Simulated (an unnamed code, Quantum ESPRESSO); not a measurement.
# Work function of W(100), 7 layers, part 2 of 6

Wanted: work functions and the surface dipole of W(100), 7 layers at several levels, with their cost.

Quantum ESPRESSO 7.5; plane-wave DFT, PBE, GBRV ultrasoft pseudopotentials; geometry and cross-check by the unnamed code with PAW datasets.

So far. Step 2 (Geometry from the unnamed code): The relaxation lowers the energy by 34 meV an atom. Held were the atoms numbered 3, 4 and 5; the forces quoted are those on the free ones.

### Step 3. SCF with pw.x

The work function is the vacuum level less the Fermi level, so the run needs a vacuum wide enough for a flat potential.

Level of this step: plane-wave DFT, PBE, GBRV ultrasoft pseudopotentials (Quantum ESPRESSO 7.5).

scf.in

```
&control
  prefix = 'scf'
  outdir = './out'
  pseudo_dir = './pseudo'
  calculation = 'scf'
  tprnfor = .true.
/
&system
  ibrav = 0
  nat = 7
  ntyp = 1
  ecutwfc = 40
  ecutrho = 200
  occupations = 'smearing'
  smearing = 'mv'
  degauss = 0.02
/
&electrons
  conv_thr = 1e-07
  mixing_beta = 0.4
  electron_maxstep = 120
  mixing_mode = 'local-TF'
/
ATOMIC_SPECIES
  W   183.8400  w_pbe_v1.2.uspp.F.UPF
CELL_PARAMETERS angstrom
  3.16000000000000 0.00000000000000 0.00000000000000
  0.00000000000000 3.16000000000000 0.00000000000000
  0.00000000000000 0.00000000000000 25.48000000000000
ATOMIC_POSITIONS crystal
  W   0.000000000000 -0.000000000000 0.317530493288
  W   0.500000000000 0.500000000000 0.373760365566
  W   0.000000000000 0.000000000000 0.437990580800
  W   0.500000000000 0.500000000000 0.500000000000
  W   0.000000000000 0.000000000000 0.562009419200
  W   0.500000000000 0.500000000000 0.626239638010
  W   -0.000000000000 -0.000000000000 0.682469511203
K_POINTS automatic
  8 8 1 0 0 0
```

On the command line:

```sh
> OMP_NUM_THREADS=1 mpirun -n 4 pw.x -nk 4 -in scf.in > scf.out
```

The program printed:

```text
Program PWSCF v.7.5 starts
[citation notice left out]

     Parallel version (MPI & OpenMP), running on       4 processor cores
     Number of MPI processes:                 4
     Threads/MPI process:                     1

     MPI processes distributed on     1 nodes
[...]
Current dimensions of program PWSCF are:
     Max number of different atomic species (ntypx) = 10
     Max number of k-points (npk) =  40000
     Max angular momentum in pseudopotentials (lmaxx) =  4
     Message from routine setup:
     using ibrav=0 with symmetry is DISCOURAGED, use correct ibrav instead

     K-points division:     npool     =       4
     Subspace diagonalization in iterative solution of the eigenvalue problem:
     a serial algorithm will be used

     G-vector sticks info
     --------------------
     sticks:   dense  smooth     PW     G-vecs:    dense   smooth      PW
     Sum         569     441    145                82049    58377   10253

     Using Slab Decomposition

     bravais-lattice index     =            0
     lattice parameter (alat)  =       5.9715  a.u.
     unit-cell volume          =    1716.9996 (a.u.)^3
     number of atoms/cell      =            7
     number of atomic types    =            1
     number of electrons       =        98.00
     number of Kohn-Sham states=           59
     kinetic-energy cutoff     =      40.0000  Ry
     charge density cutoff     =     200.0000  Ry
     scf convergence threshold =      1.0E-07
     mixing beta               =       0.4000
     number of iterations used =            8  local-TF  mixing
     Exchange-correlation= SLA  PW   PBE  PBE
                           (   1   4   3   4   0   0   0)

     celldm(1)=   5.971535  celldm(2)=   0.000000  celldm(3)=   0.000000
     celldm(4)=   0.000000  celldm(5)=   0.000000  celldm(6)=   0.000000

     crystal axes: (cart. coord. in units of alat)
               a(1) = (   1.000000   0.000000   0.000000 )
               a(2) = (   0.000000   1.000000   0.000000 )
               a(3) = (   0.000000   0.000000   8.063291 )

     reciprocal axes: (cart. coord. in units 2 pi/alat)
               b(1) = (  1.000000  0.000000  0.000000 )
               b(2) = (  0.000000  1.000000  0.000000 )
               b(3) = (  0.000000  0.000000  0.124019 )

     PseudoPot. # 1 for W  read from file:
     ./pseudo/w_pbe_v1.2.uspp.F.UPF
     Pseudo is Ultrasoft + core correction, Zval = 14.0
     Generated by new atomic code, or converted to UPF format
     Using radial grid of  923 points,  8 beta functions with:
                l(1) =   0
                l(2) =   0
                l(3) =   0
                l(4) =   1
                l(5) =   1
                l(6) =   2
                l(7) =   2
                l(8) =   3
     Q(r) pseudized with  6 coefficients,  rinner =    1.350   1.350   1.350
                                                       1.350   1.350   1.350
                                                       1.350

     atomic species   valence    mass     pseudopotential
     W                14.00   183.84000     W ( 1.00)

     16 Sym. Ops., with inversion, found

   Cartesian axes

     site n.     atom                  positions (alat units)
         1        W      tau(   1) = (   0.0000000   0.0000000   2.5603408  )
         2        W      tau(   2) = (   0.5000000   0.5000000   3.0137386  )
         3        W      tau(   3) = (   0.0000000   0.0000000   3.5316456  )
         4        W      tau(   4) = (   0.5000000   0.5000000   4.0316456  )
         5        W      tau(   5) = (   0.0000000   0.0000000   4.5316456  )
         6        W      tau(   6) = (   0.5000000   0.5000000   5.0495525  )
         7        W      tau(   7) = (   0.0000000   0.0000000   5.5029504  )

     number of k points=    15  Marzari-Vanderbilt smearing, width (Ry)=  0.0200
                       cart. coord. in units 2pi/alat
        k(    1) = (   0.0000000   0.0000000   0.0000000), wk =   0.0312500
        k(    2) = (   0.0000000   0.1250000   0.0000000), wk =   0.1250000
        k(    3) = (   0.0000000   0.2500000   0.0000000), wk =   0.1250000
        k(    4) = (   0.0000000   0.3750000   0.0000000), wk =   0.1250000
        k(    5) = (   0.0000000  -0.5000000   0.0000000), wk =   0.0625000
        k(    6) = (   0.1250000   0.1250000   0.0000000), wk =   0.1250000
        k(    7) = (   0.1250000   0.2500000   0.0000000), wk =   0.2500000
        k(    8) = (   0.1250000   0.3750000   0.0000000), wk =   0.2500000
        k(    9) = (   0.1250000  -0.5000000   0.0000000), wk =   0.1250000
        k(   10) = (   0.2500000   0.2500000   0.0000000), wk =   0.1250000
[...]
k(   15) = (  -0.5000000  -0.5000000   0.0000000), wk =   0.0312500

     Dense  grid:    82049 G-vectors     FFT dimensions: (  27,  27, 225)

     Smooth grid:    58377 G-vectors     FFT dimensions: (  25,  25, 200)

     Initial potential from superposition of free atoms

     starting charge      97.2976, renormalised to      98.0000

     negative rho (up, down):  4.430E-01 0.000E+00
     Starting wfcs are   91 randomized atomic wfcs

     Self-consistent Calculation

     iteration #  1     ecut=    40.00 Ry     beta= 0.40
     Davidson diagonalization with overlap
     ethr =  1.00E-02,  avg # of iterations =  2.0

     negative rho (up, down):  4.424E-01 0.000E+00

     total energy              =   -1113.70255238 Ry
     estimated scf accuracy    <       2.39871664 Ry

     iteration #  2     ecut=    40.00 Ry     beta= 0.40
[...]
negative rho (up, down):  4.462E-01 0.000E+00

[...]
total energy              =   -1113.53861521 Ry
     estimated scf accuracy    <       1.00476455 Ry

     iteration #  3     ecut=    40.00 Ry     beta= 0.40
[...]
negative rho (up, down):  4.535E-01 0.000E+00

[...]
total energy              =   -1113.58977270 Ry
     estimated scf accuracy    <       0.07666647 Ry

     iteration #  4     ecut=    40.00 Ry     beta= 0.40
[...]
negative rho (up, down):  4.655E-01 0.000E+00

[...]
total energy              =   -1113.58584010 Ry
     estimated scf accuracy    <       0.03370581 Ry

[...]
iteration # 10     ecut=    40.00 Ry     beta= 0.40
[...]
negative rho (up, down):  4.611E-01 0.000E+00

[...]
total energy              =   -1113.58994320 Ry
     estimated scf accuracy    <       0.00301267 Ry

     iteration # 11     ecut=    40.00 Ry     beta= 0.40
[...]
negative rho (up, down):  4.609E-01 0.000E+00

[...]
total energy              =   -1113.59019302 Ry
     estimated scf accuracy    <       0.00083295 Ry

     iteration # 12     ecut=    40.00 Ry     beta= 0.40
[...]
negative rho (up, down):  4.614E-01 0.000E+00

[...]
total energy              =   -1113.59015940 Ry
     estimated scf accuracy    <       0.00251187 Ry

     iteration # 13     ecut=    40.00 Ry     beta= 0.40
[...]
negative rho (up, down):  4.612E-01 0.000E+00

[...]
total energy              =   -1113.59033737 Ry
     estimated scf accuracy    <       0.00013679 Ry

     iteration # 14     ecut=    40.00 Ry     beta= 0.40
[...]
negative rho (up, down):  4.605E-01 0.000E+00

[...]
total energy              =   -1113.59036185 Ry
     estimated scf accuracy    <       0.00017279 Ry

     iteration # 15     ecut=    40.00 Ry     beta= 0.40
[...]
negative rho (up, down):  4.607E-01 0.000E+00

[...]
total energy              =   -1113.59038932 Ry
     estimated scf accuracy    <       0.00002624 Ry

     iteration # 16     ecut=    40.00 Ry     beta= 0.40
[...]
negative rho (up, down):  4.606E-01 0.000E+00

[...]
total energy              =   -1113.59039470 Ry
     estimated scf accuracy    <       0.00000583 Ry

     iteration # 17     ecut=    40.00 Ry     beta= 0.40
[...]
negative rho (up, down):  4.606E-01 0.000E+00

[...]
total energy              =   -1113.59039488 Ry
     estimated scf accuracy    <       0.00000067 Ry

     iteration # 18     ecut=    40.00 Ry     beta= 0.40
[...]
negative rho (up, down):  4.606E-01 0.000E+00

[...]
total energy              =   -1113.59039505 Ry
     estimated scf accuracy    <       0.00000014 Ry

     iteration # 19     ecut=    40.00 Ry     beta= 0.40
[...]
negative rho (up, down):  4.606E-01 0.000E+00

[...]
End of self-consistent calculation

          k = 0.0000 0.0000 0.0000 (  7265 PWs)   bands (ev):

   -66.5266 -66.4956 -66.3147 -66.3108 -66.2453 -66.1442 -66.1439 -30.9762
   -30.9215 -30.9215 -30.9183 -30.8041 -30.8041 -30.7722 -30.7304 -30.6239
   -30.6239 -30.4936 -30.4936 -30.4353 -30.1927 -30.1827 -30.1827 -30.0768
   -29.9911 -29.9911 -29.9748 -29.9748  -1.5474  -0.4650   1.0730   2.0455
     2.2020   2.5412   2.5674   3.1386   3.5261   3.5294   5.0593   6.4334
     6.4334   6.5823   6.5823   6.6468   6.9961   7.0447   7.0447   7.0609
     7.3007   7.3478   7.5924   7.5924   7.8730   8.5598   8.6542   8.6542
     9.2297   9.5671  10.1681

          k = 0.0000 0.1250 0.0000 (  7320 PWs)   bands (ev):

   -66.5202 -66.4924 -66.3076 -66.3045 -66.2479 -66.1499 -66.1497 -31.0290
   -31.0206 -30.9355 -30.8888 -30.8631 -30.7762 -30.7426 -30.7106 -30.6445
   -30.6023 -30.5805 -30.4886 -30.3036 -30.2824 -30.1999 -30.1283 -30.0764
   -30.0166 -30.0110 -30.0034 -29.9789  -1.1869  -0.1612   1.2704   2.2796
     2.4500   2.5971   2.7856   3.3268   3.3600   3.9388   5.0467   5.9403
     5.9438   6.0305   6.2645   6.3922   6.5640   6.9751   7.0298   7.2749
     7.3101   7.6297   7.7043   8.2504   8.2773   8.4888   8.5011   9.0741
     9.1520   9.6672   9.8571

          k = 0.0000 0.2500 0.0000 (  7282 PWs)   bands (ev):

   -66.5041 -66.4848 -66.2877 -66.2862 -66.2548 -66.1665 -66.1664 -31.1595
   -31.1430 -31.0177 -30.9675 -30.7975 -30.7727 -30.7572 -30.7018 -30.6326
   -30.6063 -30.5415 -30.4719 -30.2849 -30.2508 -30.2503 -30.1224 -30.0979
   -30.0889 -30.0833 -29.9989 -29.9876  -0.1941   0.6083   1.6056   2.4559
     2.7699   3.0350   3.0385   3.1674   4.0717   5.0502   5.1036   5.2183
     5.7492   5.7630   5.8627   5.9648   5.9673   6.6939   6.7677   6.8701
     7.1159   8.0863   8.3646   8.3679   8.4301   8.6439   8.7345   8.8083
     9.0200   9.6413  10.0217

          k = 0.0000 0.3750 0.0000 (  7272 PWs)   bands (ev):

   -66.4866 -66.4774 -66.2633 -66.2587 -66.2587 -66.1920 -66.1920 -31.2727
   -31.2336 -31.1059 -31.0634 -30.8632 -30.7873 -30.6751 -30.6723 -30.6132
   -30.5813 -30.4548 -30.4377 -30.3309 -30.2788 -30.2421 -30.1925 -30.1922
   -30.1134 -30.0888 -29.9982 -29.9844   1.1478   1.3859   1.6502   2.1589
     2.7645   3.2245   3.3490   3.8960   4.5398   4.6745   4.9371   5.1772
     5.4393   5.8335   5.9863   6.2665   6.3169   6.6912   6.6986   6.8792
     7.4706   7.7849   8.0022   8.2249   8.4402   8.8229   9.1102   9.3406
     9.6032   9.6954   9.8036

          k = 0.0000-0.5000 0.0000 (  7276 PWs)   bands (ev):

   -66.4789 -66.4743 -66.2669 -66.2330 -66.2328 -66.2169 -66.2169 -31.3143
   -31.2678 -31.1567 -31.0768 -30.9097 -30.8113 -30.7083 -30.5870 -30.5735
   -30.5574 -30.4004 -30.3920 -30.3843 -30.2824 -30.2698 -30.2698 -30.2208
   -30.1270 -30.0756 -30.0028 -29.9781   1.5817   1.6550   2.0447   2.1653
     2.5143   3.2809   3.3676   4.3497   4.4674   4.7791   5.0031   5.0843
     5.2508   5.3804   5.6261   6.1429   6.4716   6.8524   7.0086   7.1616
     7.4645   8.1050   8.1819   8.4546   9.1643   9.2213   9.2499   9.4016
     9.4408  10.0215  10.2916

          k = 0.1250 0.1250 0.0000 (  7311 PWs)   bands (ev):

   -66.5145 -66.4895 -66.3009 -66.2984 -66.2500 -66.1550 -66.1549 -31.0388
   -31.0324 -30.9786 -30.8973 -30.8715 -30.8570 -30.7234 -30.6944 -30.6701
   -30.5825 -30.5630 -30.5258 -30.3017 -30.2437 -30.1977 -30.1478 -30.1245
   -30.0317 -30.0120 -29.9992 -29.9798  -0.8423   0.1484   1.5111   2.5816
     2.6263   2.7887   3.0197   3.4886   3.7121   3.7861   4.8402   5.5819
     5.6615   5.6650   5.8851   6.0815   6.2455   6.9691   7.0452   7.2739
     7.3315   7.4822   7.8480   8.2882   8.4840   8.4858   8.6369   9.5201
     9.6286   9.7242   9.7499

[...]
the Fermi energy is     7.5803 ev

!    total energy              =   -1113.59039506 Ry
     estimated scf accuracy    <          5.5E-09 Ry
     smearing contrib. (-TS)   =       0.00225713 Ry
     internal energy E=F+TS    =   -1113.59265219 Ry

     The total energy is F=E-TS. E is the sum of the following terms:
     one-electron contribution =   -8929.69861495 Ry
     hartree contribution      =    4470.84128589 Ry
     xc contribution           =    -288.48212083 Ry
     ewald contribution        =    3633.74679770 Ry

     convergence has been achieved in  19 iterations

     negative rho (up, down):  4.606E-01 0.000E+00

     Forces acting on atoms (cartesian axes, Ry/au):

     atom    1 type  1   force =     0.00000000    0.00000000   -0.00017006
     atom    2 type  1   force =     0.00000000    0.00000000   -0.00070336
     atom    3 type  1   force =     0.00000000    0.00000000   -0.00436847
     atom    4 type  1   force =     0.00000000    0.00000000    0.00000000
     atom    5 type  1   force =     0.00000000    0.00000000    0.00436847
     atom    6 type  1   force =     0.00000000    0.00000000    0.00070336
     atom    7 type  1   force =     0.00000000    0.00000000    0.00017006

     Total force =     0.006262     Total SCF correction =     0.000354

[...]
=------------------------------------------------------------------------------=
   JOB DONE.
=------------------------------------------------------------------------------=
```

Numbers from this step:

| Quantity | Value |
| --- | --- |
| free energy | -15151.1692 eV |
| Fermi energy | 7.580 eV |

The run needed 19 iterations to bring the estimated error under 1e-07 Ry; the largest force on any atom, held or free, is 0.11 eV/Å.

### Step 4. Electrostatic potential

The vacuum level is read from the electrostatic potential (plot_num = 11), averaged over planes.

pot.in

```
&inputpp
  prefix = 'scf'
  outdir = './out'
  filplot = 'pot.dat'
  plot_num = 11
/
```

On the command line:

```sh
> OMP_NUM_THREADS=1 mpirun -n 4 pp.x -in pot.in > pot.out
```

The program printed:

```text
[banner, memory and clock lines left out]
Program POST-PROC v.7.5 starts

          URL

     ./out/scf.save/

     IMPORTANT: XC functional enforced from input :
     Exchange-correlation= PBE
                           (   1   4   3   4   0   0   0)
     Any further DFT definition will be discarded
     Please, verify this is what you really want

     negative rho (up, down):  4.606E-01 0.000E+00

     Calling punch_plot, plot_num =  11
     Writing data to file  pot.dat
     Message from routine chdens:
     namelist plot not found or invalid, exiting
```

This step gave:

* work function of the upper face: 4.143 eV
* slope of the potential above: 0.001102 eV/Å
* upper vacuum line continued to the top atoms, over the Fermi level: 4.137 eV
* work function of the lower face: 4.143 eV
* slope of the potential below: -8.30e-4 eV/Å
* lower vacuum line continued to the bottom atoms, over the Fermi level: 4.139 eV

Electrostatic potential energy of an electron; zero at the Fermi level. Table of potential energy, planar mean by z:

| z (Å) | potential energy, planar mean (eV) |
| --- | --- |
| 0.0 | 4.14 |
| 0.5 | 4.14 |
| 1.0 | 4.14 |
| 1.5 | 4.14 |
| 2.0 | 4.14 |
| 2.5 | 4.14 |
| 3.0 | 4.14 |
| 3.5 | 4.14 |
| 4.0 | 4.14 |
| 4.5 | 4.13 |
| 5.0 | 4.09 |
| 5.5 | 4.00 |
| 6.0 | 3.72 |
| 6.5 | 2.87 |
| 7.0 | 0.356 |
| 7.5 | -5.61 |
| 8.0 | -10.1 |
| 8.5 | -10.2 |
| 9.0 | -10.1 |
| 9.5 | -10.9 |
| 10.0 | -8.92 |
| 10.5 | -8.11 |
| 11.0 | -10.4 |
| 11.5 | -9.82 |
| 12.0 | -8.40 |
| 12.5 | -10.2 |
| 13.0 | -10.1 |
| 13.5 | -8.41 |
| 14.0 | -9.91 |
| 14.5 | -10.4 |
| 15.0 | -8.05 |
| 15.5 | -9.03 |
| 16.0 | -10.9 |
| 16.5 | -10.1 |
| 17.0 | -10.3 |
| 17.5 | -9.99 |
| 18.0 | -5.36 |
| 18.5 | 0.510 |
| 19.0 | 2.93 |
| 19.5 | 3.73 |
| 20.0 | 4.00 |
| 20.5 | 4.10 |
| 21.0 | 4.13 |
| 21.5 | 4.14 |
| 22.0 | 4.14 |
| 22.5 | 4.14 |
| 23.0 | 4.14 |
| 23.5 | 4.14 |
| 24.0 | 4.14 |
| 24.5 | 4.14 |
| 25.0 | 4.14 |

Electrostatic potential energy in the ca plane at fractional y = 0.000, with atoms of W within 0.2 Å of it. With pseudopotentials it is smooth inside the atoms' cores, unlike the true potential.

Values in eV, 5 rows by 16 columns, each cell a mean:
```
 -4 -32 -23  -3 -30 -27  -2 -23 -32  -4 -20 -34  -6   3   4   4
  1  -9  -5   0  -8  -7   0  -5  -9   0  -4 -10   0   4   4   4
  3   0   0   0   0   0   0   0  -1   0   0  -1   2   4   4   4
  0 -17 -11   0 -15 -14   0 -11 -17  -1  -9 -18  -2   3   4   4
 -6 -35 -27  -4 -33 -31  -2 -27 -35  -5 -23 -37  -8   3   4   4
```
Columns run along c (16.0 Å, from fractional 0.25 to 0.88 of the cell; values clipped at the 3rd and 97th percentile), rows up along a (3.2 Å). Atoms in or near the plane, at fractional coordinates: W at (0.32, 0.00), W at (0.44, 0.00), W at (0.56, 0.00), W at (0.68, 0.00).

The vacuum is flat to 1.1 meV/Å, so its level is well defined. Inside the slab the curve depends on the local part of the pseudopotentials; only the vacuum level has a meaning of its own.

### Step 5. Macroscopic average

average.x takes the planar mean and smooths it over a window of one repeat.

avg.in

```
1
pot.dat
1.0
645
3
2.9857672769
```

On the command line:

```sh
> OMP_NUM_THREADS=1 average.x < avg.in > avg.out
```

The program printed:

```text
[banner, memory and clock lines left out]
Program AVERAGE v.7.5 starts

          URL

     Reading header from file  pot.dat
     Reading data from file  pot.dat
     Output written to file avg.dat

[...]
```

Numbers from this step:

- average.x's running mean inside the slab, on the run's own zero: -1.880 eV
- mean potential by an exact Fourier window inside the slab, on the run's own zero: -1.882 eV

The potential energy (planar mean) oscillates, so the rows of the table below give means over windows of 1.62 Å about each position, cut where the curve ends. Its maxima inside the range that stand out by 2 % of the span (Å: eV): 8.8: -9.97, 10.3: -7.82, 12.0: -8.39, 13.5: -8.39, 15.1: -7.82, 16.6: -9.97. Its minima: 8.2: -10.6, 9.5: -10.9, 11.1: -10.7, 12.8: -10.6, 14.3: -10.7, 16.0: -10.9, 17.3: -10.6.

Electrostatic potential energy of an electron; zero at the Fermi level; window 1.5800 Å. Table of potential energy by z; means over each step:

| z (Å) | planar mean (eV) | running mean (eV) |
| --- | --- | --- |
| 0.81 | 4.14 | 4.14 |
| 2.43 | 4.14 | 4.14 |
| 4.05 | 4.13 | 4.13 |
| 5.67 | 3.81 | 3.63 |
| 7.29 | -3.32 | -3.31 |
| 8.91 | -10.4 | -10.0 |
| 10.53 | -9.27 | -9.34 |
| 12.15 | -9.54 | -9.52 |
| 13.77 | -9.55 | -9.50 |
| 15.39 | -9.33 | -9.46 |
| 17.01 | -9.98 | -9.43 |
| 18.63 | 0.114 | -0.407 |
| 20.25 | 4.01 | 3.95 |
| 21.87 | 4.14 | 4.14 |
| 23.49 | 4.14 | 4.14 |
| 25.11 | 4.14 | 4.14 |

Where the running mean is not flat inside, average.x's window, rounded to the grid, doesn't match the spacings there.

[end of part 2 of 6]

[Logs are printed without paths, hosts, clocks, repeated set-up lines and the standing remarks that a program may print on its own settings, such as how far it seeks lower states.]

[Hosts, paths, dates, database ids (printed as entryN), source tags and the programs' standing remarks are cut or masked in the printed files.]

[Maps of the electrostatic potential energy from the unnamed code leave out the sawtooth potential of an applied field or a dipole correction, so their vacuum need not be flat; planar profiles and work functions include it.]
